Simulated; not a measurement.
# HfO2 (P2_1/c) under biaxial strain in the (001) plane, that of a and b, part 3 of 4

Wanted: the shifts of the zone-centre modes of HfO2 (P2_1/c) with strain.

DFT LDA, scalar-relativistic, plane waves, PAW; PAW set soft_1.

So far, highest optical mode at the zone centre (no LO-TO term) (cm⁻¹): step 4 (modes at rest) 772.

**6. Modes of this member: biaxial strain of +4 % in the (001) plane, that of a and b**

The zone-centre modes follow for biaxial strain of +4 % in the (001) plane, that of a and b, with the response to a field.

File input.yaml:

```yaml
crystal:
  lattice:
    - [5.2494709918, 0.0, -0.0497797175]
    - [0.0, 5.3462569967, 0.0]
    - [-0.9313611121, 0.0, 4.9870357515]
  atoms:
    - { symbol: O, position: [0.4557804413, 0.7580194346, 0.4816788118] }
    - { symbol: O, position: [0.5442195587, 0.2580194346, 0.0183211882] }
    - { symbol: O, position: [0.5442195587, 0.2419805654, 0.5183211882] }
    - { symbol: O, position: [0.4557804413, 0.7419805654, 0.9816788118] }
    - { symbol: O, position: [0.0708134022, 0.346558555, 0.3281493426] }
    - { symbol: O, position: [0.9291865978, 0.846558555, 0.1718506574] }
    - { symbol: O, position: [0.9291865978, 0.653441445, 0.6718506574] }
    - { symbol: O, position: [0.0708134022, 0.153441445, 0.8281493426] }
    - { symbol: Hf, position: [0.274753076, 0.0440787024, 0.2072470737] }
    - { symbol: Hf, position: [0.725246924, 0.5440787024, 0.2927529263] }
    - { symbol: Hf, position: [0.725246924, 0.9559212976, 0.7927529263] }
    - { symbol: Hf, position: [0.274753076, 0.4559212976, 0.7072470737] }
kpoints:
  mp_grid: { grid: [4, 4, 4] }
hamiltonian:
  xc: lda
  pseudopotentials: { kind: paw, paw: { folder: soft_1 }, xc_functional: pbe }
scf:
  occupations: { method: fixed }
output:
  eigenvalues: true
phonons:
  method: dfpt
  dielectric: true
  rigid_motions: translations
```

Command:

```bash
> dft run input.yaml --threads 8 --pin off --max-ram 20480MiB --backend cpu --events-out ev --progress --plain --runs-dir out
```

Numbers of over 12 decimals in the logs are rounded to 6 here.

The program printed:

```text
[...]
Crystal: 12 atoms, lattice volume = 139.713 Å³
Basis set: ecut = 420 eV, 2727 PW (Γ), exchange–correlation on 72×72×72 points (8 copies of the dense FFT grid, shifted against one another)
Bands: 92, of which v1, the nominal top of the filled ones, is band 76 counted from 1 (75 counted from 0)
Symmetry: 4 space group operations
k-points: 36 of 64 (irreducible under 1 space group operation, time reversal used)
[...]
SCF iter   1: F=—  HF=-66378.151982 eV  |F-HF|=—  |Δ(HF+E_count)|=         —  Δρ=9.40e-2  dr2=1.04e1  ethr=3.10e-3  ⟨swp⟩=4.2  Hψ=9271  notcnv=0  defer=407
[...]
SCF iter  14: F=-66374.656476 eV  HF=-66374.656476 eV  |F-HF|=4.37e-11  |Δ(HF+E_count)|=  2.91e-11  Δρ=1.03e-7  dr2=1.15e-11  ethr=1.00e-12  ⟨swp⟩=7.6  Hψ=20143  notcnv=0
SCF 1 converged in 14 iterations: F = -66374.656476 eV  dr2 = 1.15e-11
[...]
Bands: 77, of which v1, the nominal top of the filled ones, is band 76 counted from 1 (75 counted from 0)
k-points: 54 of 216
[...]
Eigensolver: Dense (54 Hₖ)
SCF iter   1: F=—  HF=-66374.472241 eV  |F-HF|=—  |Δ(HF+E_count)|=         —  Δρ=4.99e-4  dr2=6.90e-5  ethr=1.00e-1
[...]
SCF iter   5: F=-66374.472230 eV  HF=-66374.472230 eV  |F-HF|=8.54e-9  |Δ(HF+E_count)|=   6.68e-8  Δρ=6.94e-6  dr2=3.27e-8  ethr=1.91e-10
SCF 1 converged in 5 iterations: F = -66374.472230 eV  dr2 = 3.27e-8
[...]
SCF converged after 14 iterations
Free energy (F): -66374.656476 eV
[...]
Internal energy: -66374.656476 eV  (E = F + TS)
E sigma→0 (E₀):  -66374.656476 eV
Fermi energy:    12.412369 eV
[...]
--- Band table (eV; the first three rows and the last of 36) ---
  k-point 0: bands = [... 72 lower, 11.7849, 11.8711, 12.2413, 12.4124, 16.7624, 17.0893, 17.3472, 17.7760, ... 12 higher]
  k-point 1: bands = [... 72 lower, 11.5505, 11.7005, 12.0098, 12.2639, 16.7890, 17.0179, 17.1390, 17.5559, ... 12 higher]
  k-point 2: bands = [... 72 lower, 11.5369, 11.5369, 11.8881, 11.8881, 16.8198, 16.8198, 17.2314, 17.2314, ... 12 higher]
  k-point 35: bands = [... 72 lower, 11.2841, 11.2841, 11.7399, 11.7399, 16.9142, 16.9142, 17.5222, 17.5222, ... 12 higher]
[...]
ASR residual: 5.480e-5 → 0.000e0 eV/Å²; symmetrization residual: 2.900e-6 eV/Å²
[...]
ε∞ (high-frequency dielectric tensor):
        5.114334    -0.000000     0.262912
       -0.000000     5.113552    -0.000000
        0.262912    -0.000000     4.742498
  ε⁰ (static dielectric tensor: ions relaxed, cell fixed):
       24.773797     0.000000     0.415217
        0.000000    22.011287     0.000000
        0.415217     0.000000    16.547067
  ε⁰ − ε∞ (ionic part):
       19.659464     0.000000     0.152305
        0.000000    16.897735     0.000000
        0.152305     0.000000    11.804568
[...]
Born effective charges Z* (e; rows j = field, columns β = displacement):
    site 0:
        -2.43151    0.13283   -0.10069
         0.17364   -2.75102    0.25974
        -0.12882    0.33381   -2.44084
    site 1:
        -2.43151   -0.13283   -0.10069
        -0.17364   -2.75102   -0.25974
        -0.12882   -0.33381   -2.44084
    site 2:
        -2.43151    0.13283   -0.10069
         0.17364   -2.75102    0.25974
        -0.12882    0.33381   -2.44084
    site 3:
        -2.43151   -0.13283   -0.10069
        -0.17364   -2.75102   -0.25974
        -0.12882   -0.33381   -2.44084
    site 4:
        -2.94964    0.98485   -0.30510
         1.26770   -2.52653   -0.59449
        -0.27204   -0.61574   -2.28629
    site 5:
        -2.94964   -0.98485   -0.30510
        -1.26770   -2.52653    0.59449
        -0.27204    0.61574   -2.28629
    site 6:
        -2.94964    0.98485   -0.30510
         1.26770   -2.52653   -0.59449
        -0.27204   -0.61574   -2.28629
    site 7:
        -2.94964   -0.98485   -0.30510
        -1.26770   -2.52653    0.59449
        -0.27204    0.61574   -2.28629
    site 8:
         5.38116   -0.38931    0.40579
        -0.10419    5.27756    0.09182
         0.40086    0.31880    4.72713
    site 9:
         5.38116    0.38931    0.40579
         0.10419    5.27756   -0.09182
         0.40086   -0.31880    4.72713
    site 10:
         5.38116   -0.38931    0.40579
[...]
site 11:
[...]
Z* charge neutrality: 3.339e-3 e pre-enforcement
[...]
optical modes at Γ without the LO–TO term, one row a degenerate level:
      ω (cm⁻¹)  modes    IR ((D/Å)²/amu)
[...]
optical modes at Γ + LO–TO along q̂ = [1.0000, 0.0000, 0.0000]:
      ω (cm⁻¹)  modes    IR ((D/Å)²/amu)
[...]
optical modes at Γ + LO–TO along q̂ = [0.0000, 1.0000, 0.0000]:
      ω (cm⁻¹)  modes    IR ((D/Å)²/amu)
[...]
optical modes at Γ + LO–TO along q̂ = [0.0000, 0.0000, 1.0000]:
      ω (cm⁻¹)  modes    IR ((D/Å)²/amu)
[...]
484.86      1             0.0000
        488.97      1            11.1851
        497.80      1             0.0000
        502.35      1             0.0000
        544.78      1             1.5972
        546.30      1             0.0000
        584.58      1             0.0000
        594.02      1             0.0000
        621.19      1            76.1480
        645.06      1             0.0001
        676.55      1             9.4883
        697.80      1             0.0000
```

It took 3 min on 8 threads of Arm Neoverse V2, shared host; peak memory 5.6 GiB.

This step gave:

| Item | Value |
| --- | --- |
| sum-rule residual before enforcement | 5.48e-5 eV/Å² |
| miss of the charge sum rule | 0.003339 e |
| estimated error of the dielectric tensor | 0.01469 |
| estimated error of the Born charges | 0.1447 e |
| highest optical mode at the zone centre (no LO-TO term) | 697.8 cm⁻¹ |
| lowest optical zone-centre mode | 112.6 cm⁻¹ |
| mean high-frequency dielectric constant | 4.990 |
| largest Born charge (third of the trace) | 5.129 e |
| mean static dielectric constant | 21.11 |
| top of the zone-centre spectrum with the field | 731.2 cm⁻¹ |

Without the LO-TO term. Patterns of degenerate modes are one choice out of their space. Modes at Γ, with each element's share of the kinetic energy; the lowest 24 and highest 6 of 36:

| mode | frequency (cm⁻¹) | symmetry | O % | Hf % |
| --- | --- | --- | --- | --- |
| 1 | 0.0 | acoustic | 15 | 85 |
| 2 | 0.0 | acoustic | 15 | 85 |
| 3 | 0.0 | acoustic | 15 | 85 |
| 4 | 112.6 | Bg | 1 | 99 |
| 5 | 115.1 | Ag | 6 | 94 |
| 6 | 119.2 | Au | 1 | 99 |
| 7 | 136.4 | Ag | 2 | 98 |
| 8 | 151.8 | Bg | 2 | 98 |
| 9 | 165.6 | Au | 3 | 97 |
| 10 | 172.8 | Ag | 97 | 3 |
| 11 | 177.8 | Bu | 51 | 49 |
| 12 | 230.6 | Bg | 1 | 99 |
| 13 | 241.5 | Ag | 10 | 90 |
| 14 | 259.9 | Bu | 70 | 30 |
| 15 | 270.1 | Au | 92 | 8 |
| 16 | 282.4 | Bu | 84 | 16 |
| 17 | 295.1 | Ag | 91 | 9 |
| 18 | 317.9 | Au | 92 | 8 |
| 19 | 320.9 | Bu | 81 | 19 |
| 20 | 330.4 | Bg | 98 | 2 |
| 21 | 355.3 | Bu | 86 | 14 |
| 22 | 362.4 | Au | 98 | 2 |
| 23 | 363.2 | Bg | 99 | 1 |
| 24 | 377.1 | Ag | 95 | 5 |
| 31 | 546.3 | Bg | 100 | 0 |
| 32 | 584.6 | Ag | 100 | 0 |
| 33 | 594.0 | Bg | 100 | 0 |
| 34 | 645.1 | Au | 100 | 0 |
| 35 | 675.7 | Bu | 100 | 0 |
| 36 | 697.8 | Bg | 100 | 0 |

Transverse modes. Lines of the infrared spectrum (strongest = 100):

| position (cm⁻¹) | relative intensity |
| --- | --- |
| 119 | 0.4 |
| 166 | 4.0 |
| 178 | 20 |
| 260 | 31 |
| 270 | 33 |
| 282 | 72 |
| 318 | 68 |
| 321 | 9.4 |
| 355 | 100 |
| 362 | 32 |
| 481 | 26 |
| 489 | 16 |
| 545 | 2.3 |
| 676 | 13 |

Without the LO-TO term the lowest optical mode is real, 113 cm⁻¹, and the highest lies at 697.8 cm⁻¹.

Between step 4 and this run (strain 4 %) the value for the highest optical mode at the zone centre (no LO-TO term) moves from 772 cm⁻¹ to 698 cm⁻¹ (-10 %).

**7. Relaxation of a member: biaxial strain of -4 % in the (001) plane, that of a and b**

The cell takes a biaxial strain of -4 % in the (001) plane, that of a and b. The strained lengths are held, while the rest of the cell and the atoms relax.

File input.yaml:

```yaml
crystal:
  lattice:
    - [4.8458853428, 0.0, -0.0008350451]
    - [0.0, 4.9350064584, 0.0]
    - [-0.8133126156, 0.0, 5.3083112173]
  atoms:
    - { symbol: O, position: [0.4401083472, 0.7580818273, 0.4769172353] }
    - { symbol: O, position: [0.5598916528, 0.2580818273, 0.0230827647] }
    - { symbol: O, position: [0.5598916528, 0.2419181727, 0.5230827647] }
    - { symbol: O, position: [0.4401083472, 0.7419181727, 0.9769172353] }
    - { symbol: O, position: [0.0671333624, 0.3237105111, 0.355797175] }
    - { symbol: O, position: [0.9328666376, 0.8237105111, 0.144202825] }
    - { symbol: O, position: [0.9328666376, 0.6762894889, 0.644202825] }
    - { symbol: O, position: [0.0671333624, 0.1762894889, 0.855797175] }
    - { symbol: Hf, position: [0.2799646511, 0.0431340279, 0.2094652633] }
    - { symbol: Hf, position: [0.7200353489, 0.5431340279, 0.2905347367] }
    - { symbol: Hf, position: [0.7200353489, 0.9568659721, 0.7905347367] }
    - { symbol: Hf, position: [0.2799646511, 0.4568659721, 0.7094652633] }
kpoints:
  mp_grid: { grid: [4, 4, 4] }
hamiltonian:
  xc: lda
  pseudopotentials: { kind: paw, paw: { folder: soft_1 }, xc_functional: pbe }
scf:
  occupations: { method: fixed }
output:
  forces: true
  stress: true
  eigenvalues: true
relax:
  adjacent_minimum: "off"
  f_tol: 0.001
  max_steps: 60
  cell: { stress_tol: 0.01, fix: [a, b, gamma] }
```

The program printed:

```text
[...]
Crystal: 12 atoms, lattice volume = 126.942 Å³
Basis set: ecut = 420 eV, 2479 PW (Γ)
Bands: 92, of which v1, the nominal top of the filled ones, is band 76 counted from 1 (75 counted from 0)
Symmetry: 4 space group operations
[...]
k-points: 30 of 64
[...]
- { symbol: O, position: [0.058837, 0.307733, 0.369290] }
    - { symbol: O, position: [0.941163, 0.807733, 0.130710] }
    - { symbol: O, position: [0.941163, 0.692267, 0.630710] }
    - { symbol: O, position: [0.058837, 0.192267, 0.869290] }
    - { symbol: Hf, position: [0.279134, 0.043131, 0.210491] }
    - { symbol: Hf, position: [0.720866, 0.543131, 0.289509] }
    - { symbol: Hf, position: [0.720866, 0.956869, 0.789509] }
    - { symbol: Hf, position: [0.279134, 0.456869, 0.710491] }
[key lines of the parts left out:]
SCF converged after 5 iterations
Free energy (F): -66374.595821 eV
Fermi energy:    13.917480 eV
P = ⅓ Tr σ = 12.4059 GPa (124.059 kbar)
```

It took 37 s on 8 threads; peak memory 0.92 GiB.

The steps of the relaxation:

| step | energy less that of the first step (eV) | largest force component (eV/Å) | pressure (GPa) | volume (Å³) |
| --- | --- | --- | --- | --- |
| 1 | 0.0000 | 0.2278 | 16.11 | 126.94 |
| 2 | -0.0126 | 0.0678 | 12.31 | 128.29 |
| 3 | -0.0157 | 0.0321 | 12.89 | 128.07 |
| 4 | -0.0170 | 0.0396 | 12.81 | 128.12 |
| 5 | -0.0193 | 0.0177 | 12.37 | 128.31 |
| 6 | -0.0199 | 0.0141 | 12.45 | 128.24 |
| 7 | -0.0199 | 0.0008 | 12.44 | 128.24 |
| 8* | -0.0266 | 0.0010 | 12.52 | 128.24 |
| 9 | -0.0264 | 0.0014 | 12.38 | 128.30 |
| 10 | -0.0264 | 0.0002 | 12.40 | 128.30 |
| 11* | -0.0266 | 0.0002 | 12.41 | 128.30 |

Relaxation steps marked * repeat the geometry before them on a plane-wave basis chosen anew for their cell, so energy and pressure can jump there.

Forces are held to the 4 operations that the run works with; a distortion that breaks them can't arise in this run.

| cell as run | before | after | change |
| --- | --- | --- | --- |
| a (Å) | 4.846 | 4.846 | -0.0 % |
| b (Å) | 4.935 | 4.935 | -0.0 % |
| c (Å) | 5.370 | 5.427 | +1.0 % |
| β (°) | 98.72 | 98.65 | -0.1 % |
| volume (Å³/atom) | 10.58 | 10.69 | +1.1 % |

The atoms that moved most (Å, as changes of fractional coordinates times the final cell):

| atom | dx | dy | dz | length |
| --- | --- | --- | --- | --- |
| O5 | -0.051 | -0.079 | 0.072 | 0.119 |
| O8 | -0.051 | 0.079 | 0.072 | 0.119 |
| O7 | 0.051 | 0.079 | -0.072 | 0.119 |
| O6 | 0.051 | -0.079 | -0.072 | 0.119 |
| O1 | 0.004 | -0.008 | -0.017 | 0.019 |
| O4 | 0.004 | 0.008 | -0.017 | 0.019 |
| O2 | -0.004 | -0.008 | 0.017 | 0.019 |
| O3 | -0.004 | 0.008 | 0.017 | 0.019 |

This step gave:

```
pressure          : 12.41 GPa
gap on the k-mesh : 4.056 eV
volume per atom   : 10.69 Å³
```

The largest force component left is 0.19 meV/Å.

**8. Zone-centre modes of the member: biaxial strain of -4 % in the (001) plane, that of a and b**

The zone-centre modes follow for biaxial strain of -4 % in the (001) plane, that of a and b, with the response to a field.

File input.yaml:

```yaml
crystal:
  lattice:
    - [4.8458850428, 0.0, -0.001898637]
    - [0.0, 4.9350064584, 0.0]
    - [-0.8144678718, 0.0, 5.3650669389]
  atoms:
    - { symbol: O, position: [0.4403162079, 0.7564339285, 0.4736843526] }
    - { symbol: O, position: [0.5596837921, 0.2564339285, 0.0263156474] }
    - { symbol: O, position: [0.5596837921, 0.2435660715, 0.5263156474] }
    - { symbol: O, position: [0.4403162079, 0.7435660715, 0.9736843526] }
    - { symbol: O, position: [0.0588370375, 0.3077327099, 0.3692904789] }
    - { symbol: O, position: [0.9411629625, 0.8077327099, 0.1307095211] }
    - { symbol: O, position: [0.9411629625, 0.6922672901, 0.6307095211] }
    - { symbol: O, position: [0.0588370375, 0.1922672901, 0.8692904789] }
    - { symbol: Hf, position: [0.2791336258, 0.0431313948, 0.2104913516] }
    - { symbol: Hf, position: [0.7208663742, 0.5431313948, 0.2895086484] }
    - { symbol: Hf, position: [0.7208663742, 0.9568686052, 0.7895086484] }
    - { symbol: Hf, position: [0.2791336258, 0.4568686052, 0.7104913516] }
kpoints:
  mp_grid: { grid: [4, 4, 4] }
hamiltonian:
  xc: lda
  pseudopotentials: { kind: paw, paw: { folder: soft_1 }, xc_functional: pbe }
scf:
  occupations: { method: fixed }
output:
  eigenvalues: true
phonons:
  method: dfpt
  dielectric: true
  rigid_motions: translations
```

The program printed:

```text
[...]
Crystal: 12 atoms, lattice volume = 128.295 Å³
Basis set: ecut = 420 eV, 2507 PW (Γ), exchange–correlation on 72×72×80 points (8 copies of the dense FFT grid, shifted against one another)
Bands: 92, of which v1, the nominal top of the filled ones, is band 76 counted from 1 (75 counted from 0)
Symmetry: 4 space group operations
k-points: 36 of 64 (irreducible under 1 space group operation, time reversal used)
[...]
ω (cm⁻¹)  modes    IR ((D/Å)²/amu)
[...]
optical modes at Γ + LO–TO along q̂ = [0.0000, 1.0000, 0.0000]:
      ω (cm⁻¹)  modes    IR ((D/Å)²/amu)
[...]
optical modes at Γ + LO–TO along q̂ = [0.0000, 0.0000, 1.0000]:
      ω (cm⁻¹)  modes    IR ((D/Å)²/amu)
[...]
687.95      1            18.0161
        752.75      1             0.0000
        795.20      1            24.6681
        843.73      1             0.0000
[key lines of the parts left out:]
SCF converged after 14 iterations
Free energy (F): -66374.595827 eV
Fermi energy:    13.917481 eV
```

Elapsed: 2.8 min, on 8 threads; peak memory 5.4 GiB.

This step gave:

* sum-rule residual before enforcement: 1.25e-4 eV/Å²
* miss of the charge sum rule: 0.005193 e
* estimated error of the dielectric tensor: 0.01458
* estimated error of the Born charges: 0.1428 e
* highest optical mode at the zone centre (no LO-TO term): 843.7 cm⁻¹
* lowest optical zone-centre mode: 60.54 cm⁻¹
* mean high-frequency dielectric constant: 5.005
* largest Born charge (third of the trace): 5.180 e
* mean static dielectric constant: 16.67
* top of the zone-centre spectrum with the field: 867.3 cm⁻¹

(Continued in part 4 of 4.)

[Logs are printed without paths, hosts, clocks, repeated set-up lines and the standing remarks that a program may print on its own settings, such as how far it seeks lower states.]

[Hosts, paths, dates, database ids (printed as entryN), source tags and the programs' standing remarks are cut or masked in the printed files.]
